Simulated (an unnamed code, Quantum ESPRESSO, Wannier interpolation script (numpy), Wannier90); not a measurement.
# 1 ML Co on Mo(001), 1 substrate layers: anomalous Hall and Nernst conductivities from Wannier functions, part 2 of 3

How large a transverse current does the Berry curvature of 1 ML Co on Mo(001), 1 substrate layers drive, and how does it follow the filling?

Quantum ESPRESSO and Wannier90; PBE, plane waves, spinors with spin–orbit coupling; Wannier interpolation.

So far. Step 2 (Self-consistent run): The run ends ferromagnetic, in the typed pattern.

## Step 7: Check of the interpolation

Level of this step: PBE plane-wave DFT on spinors with spin-orbit coupling, PseudoDojo norm-conserving fully relativistic potentials; Wannier interpolation (Wannier90).

Before any sum the model is held against the path.

File w.win:

```
(the same file with)
geninterp = true
```

Launch:

```bash
OMP_NUM_THREADS=1 postw90.x w > geninterp.out
```

Log:

```text
[excerpt: banners, tables of k-points and intermediate centres left out]
                                    SYSTEM
                                    ------
                              Lattice Vectors (Ang)
                    a_1     3.146830   0.000000   0.000000
                    a_2     0.000000   3.146830   0.000000
                    a_3     0.000000   0.000000  15.369124
                   Unit Cell Volume:     152.19335  (Ang^3)
                        Reciprocal-Space Vectors (Ang^-1)
                    b_1     1.996671   0.000000   0.000000
                    b_2     0.000000   1.996671   0.000000
                    b_3     0.000000   0.000000   0.408819
 *----------------------------------------------------------------------------*
 |   Site       Fractional Coordinate          Cartesian Coordinate (Ang)     |
 +----------------------------------------------------------------------------+
 | mo   1   0.00000   0.00000   0.45546   |    0.00000   0.00000   7.00001    |
 | co   1   0.50000   0.50000   0.54454   |    1.57342   1.57342   8.36912    |
 *----------------------------------------------------------------------------*
 *-------------------------------- POSTW90 -----------------------------------*
 |  Number of Wannier Functions               :                36             |
 |  Number of electrons per state             :                 1             |
 |  Scissor shift applied to conduction bands :             0.000             |
 |  Number of valence bands                   :       not defined             |
 |  Fermi energy (eV)                         :             0.000             |
 |  Output verbosity (1=low, 5=high)          :                 1             |
 |  Timing Level (1=low, 5=high)              :                 1             |
[... cut ...]
 *----------------------------------------------------------------------------*
 *----------------------------------------------------------------------------*
 *------------------------Generic Band Interpolation--------------------------*
 |  Compute Properties at given k-points      :                 T             |
 |  Calculate band gradients                  :                 F             |
 |  Write data into a single file             :                 T             |
 *----------------------------------------------------------------------------*
 *---------------------------------- K-MESH ----------------------------------*
 +----------------------------------------------------------------------------+
 |                    Distance to Nearest-Neighbour Shells                    |
 |                    ------------------------------------                    |
 |          Shell             Distance (Ang^-1)          Multiplicity         |
 |          -----             -----------------          ------------         |
 +----------------------------------------------------------------------------+
 | The b-vectors are chosen automatically                                     |
 | The following shells are used:                       1,  2                 |
 +----------------------------------------------------------------------------+
 |                        Shell   # Nearest-Neighbours                        |
 |                        -----   --------------------                        |
 |                          1               2                                 |
 |                          2               4                                 |
 +----------------------------------------------------------------------------+
 | Completeness relation is fully satisfied [Eq. (B1), PRB 56, 12847 (1997)]  |
 +----------------------------------------------------------------------------+
 |                  b_k Vectors (Ang^-1) and Weights (Ang^2)                  |
 |                  ----------------------------------------                  |
 |            No.         b_k(x)      b_k(y)      b_k(z)        w_b           |
 |            ---        --------------------------------     --------        |
 +----------------------------------------------------------------------------+
 |                           b_k Directions (Ang^-1)                          |
 |                           -----------------------                          |
 |            No.           x           y           z                         |
 |            ---        --------------------------------                     |
 +----------------------------------------------------------------------------+
 Reading restart information from file w.chk :
 written on   at 23:13:28 ... done
 *---------------------------------------------------------------------------*
 |                      Generic Band Interpolation routines                  |
 *---------------------------------------------------------------------------*
 |                                All done.                                  |
 *---------------------------------------------------------------------------*
 *===========================================================================*
 *===========================================================================*
 All done: postw90 exiting
```

Wannier model against the run's bands. Electronic bands along the path, in eV, zero at the Fermi level; # counts the bands kept:

```tsv
point	#12	#13	#14	#15	#16	#17	#18	#19
Γ	-0.82	-0.76	-0.68	-0.30	0.25	0.27	0.38	0.66
halfway	-0.98	-0.69	-0.58	-0.54	-0.38	0.70	0.77	1.02
X	-0.76	-0.63	-0.32	0.15	0.34	0.44	0.79	1.18
halfway	-0.66	-0.56	-0.32	-0.14	0.36	0.51	0.56	0.68
M	-0.91	-0.19	-0.18	0.44	0.54	0.67	1.38	2.36
halfway	-0.66	-0.55	-0.51	-0.20	0.06	0.19	0.49	0.60
Γ	-0.82	-0.76	-0.68	-0.30	0.25	0.27	0.38	0.66
```

The same for DFT:

```tsv
point	#12	#13	#14	#15	#16	#17	#18	#19
Γ	-0.82	-0.76	-0.68	-0.30	0.25	0.27	0.38	0.66
X	-0.76	-0.63	-0.32	0.15	0.34	0.44	0.79	1.18
M	-0.91	-0.19	-0.18	0.44	0.54	0.67	1.38	2.36
Γ	-0.82	-0.76	-0.68	-0.30	0.25	0.27	0.38	0.66
```

Numbers from this step:

```yaml
miss_along_the_path_near_the_fermi_energy_r_m_s: 0.0095 eV
miss_along_the_path_near_the_fermi_energy_largest: 0.0601 eV
```

## Step 8: Hall conductivity by postw90

postw90 sums the same curvature point by point at zero temperature, here on a coarse mesh as a check of size and sign.

File w.win:

```
(the same file with)
berry = true
berry_task = ahc
berry_kmesh = 48 48 1
berry_curv_adpt_kmesh = 3
berry_curv_adpt_kmesh_thresh = 50
fermi_energy_min = -0.9156
fermi_energy_max = 1.0844
fermi_energy_step = 0.1
```

Launch:

```bash
OMP_NUM_THREADS=1 mpirun -n 2 postw90.x w > ahc.out
```

Log:

```text
[excerpt: banners, tables of k-points and intermediate centres left out]
                                    SYSTEM
                                    ------
                              Lattice Vectors (Ang)
                    a_1     3.146830   0.000000   0.000000
                    a_2     0.000000   3.146830   0.000000
                    a_3     0.000000   0.000000  15.369124
                   Unit Cell Volume:     152.19335  (Ang^3)
                        Reciprocal-Space Vectors (Ang^-1)
                    b_1     1.996671   0.000000   0.000000
                    b_2     0.000000   1.996671   0.000000
                    b_3     0.000000   0.000000   0.408819
 *----------------------------------------------------------------------------*
 |   Site       Fractional Coordinate          Cartesian Coordinate (Ang)     |
 +----------------------------------------------------------------------------+
 | mo   1   0.00000   0.00000   0.45546   |    0.00000   0.00000   7.00001    |
 | co   1   0.50000   0.50000   0.54454   |    1.57342   1.57342   8.36912    |
 *----------------------------------------------------------------------------*
 *-------------------------------- POSTW90 -----------------------------------*
 |  Number of Wannier Functions               :                36             |
 |  Number of electrons per state             :                 1             |
 |  Scissor shift applied to conduction bands :             0.000             |
 |  Number of valence bands                   :       not defined             |
 |  Fermi energy     :      21 steps from   -0.916 to    1.084 eV             |
 |  Output verbosity (1=low, 5=high)          :                 1             |
 |  Timing Level (1=low, 5=high)              :                 1             |
[... cut ...]
 ==========     0.5332    -0.4550    -5.4544
 Fermi energy (ev):    0.0844
  Points triggering refinement:    0( 0.00%)
 AHC (S/cm)       x          y          z
 ==========     1.9903     1.0155   -79.6139
 Fermi energy (ev):    0.1844
  Points triggering refinement:   13( 0.56%)
 AHC (S/cm)       x          y          z
 ==========     0.0753     0.5457  -236.1608
 Fermi energy (ev):    0.2844
  Points triggering refinement:   23( 1.00%)
 AHC (S/cm)       x          y          z
 ==========    -2.9654     0.1844  -143.9045
 Fermi energy (ev):    0.3844
  Points triggering refinement:   32( 1.39%)
 AHC (S/cm)       x          y          z
 ==========    -3.4286     0.7174   -72.9120
 Fermi energy (ev):    0.4844
  Points triggering refinement:   63( 2.73%)
 AHC (S/cm)       x          y          z
 ==========    -9.7388    -9.7744  -271.3711
 Fermi energy (ev):    0.5844
  Points triggering refinement:   79( 3.43%)
 AHC (S/cm)       x          y          z
 ==========     1.2209     0.2822     7.8792
 Fermi energy (ev):    0.6844
  Points triggering refinement:  120( 5.21%)
 AHC (S/cm)       x          y          z
 ==========    12.2621     4.7740  -343.1500
 Fermi energy (ev):    0.7844
  Points triggering refinement:  132( 5.73%)
 AHC (S/cm)       x          y          z
 ==========     6.7880    -5.9983   419.7294
 Fermi energy (ev):    0.8844
  Points triggering refinement:   64( 2.78%)
 AHC (S/cm)       x          y          z
 ==========     1.1858    -0.1874    37.2989
 Fermi energy (ev):    0.9844
  Points triggering refinement:   45( 1.95%)
 AHC (S/cm)       x          y          z
 ==========    -4.4845    -6.1752   -45.9218
 Fermi energy (ev):    1.0844
  Points triggering refinement:   41( 1.78%)
 AHC (S/cm)       x          y          z
 ==========     0.9246     1.2539   -42.5229
 *===========================================================================*
 *===========================================================================*
 All done: postw90 exiting
```

T = 0 K, mesh [48, 48, 1]. Table of anomalous Hall conductivity, xy by shift of the Fermi energy, zero at the Fermi energy typed for the model:

```tsv
shift of the Fermi energy (eV)	anomalous Hall conductivity, xy (e²/h)
-1.000	-0.71
-0.900	-1.54
-0.800	-0.939
-0.700	-0.953
-0.600	0.112
-0.500	-0.26
-0.400	1.56
-0.300	0.201
-0.200	0.509
-0.100	-0.022
0.000	-0.316
0.100	-0.937
0.200	-0.571
0.300	-0.289
0.400	-1.08
0.500	0.031
0.600	-1.36
0.700	1.67
0.800	0.148
0.900	-0.182
1.000	-0.169
```

The scan is centred on the Fermi energy typed for the model. At zero temperature and on this coarse mesh it is a rough check: at zero shift it gives -0.316 against -0.125 from the script's dense sum, whose Fermi energy is moved by -51 meV.

(Part 2 of 3 ends here.)

[Logs and program files are shortened in this print: banners, set-up blocks, solver, clock and traceback lines can be left out without a mark of their own.]

[Logs are printed without paths, hosts, clocks, repeated set-up lines and the standing remarks that a program may print on its own settings, such as how far it seeks lower states.]

[Hosts, paths, dates, database ids (printed as entryN), source tags and the programs' standing remarks are cut or masked in the printed files.]

[Where a cell is said to come from a database of computed structures, the database is the Materials Project.]

[Lattice constants of own cells that a recipe calls measured were typed without a cited source.]

[This study's Quantum ESPRESSO runs used version 7.5.]
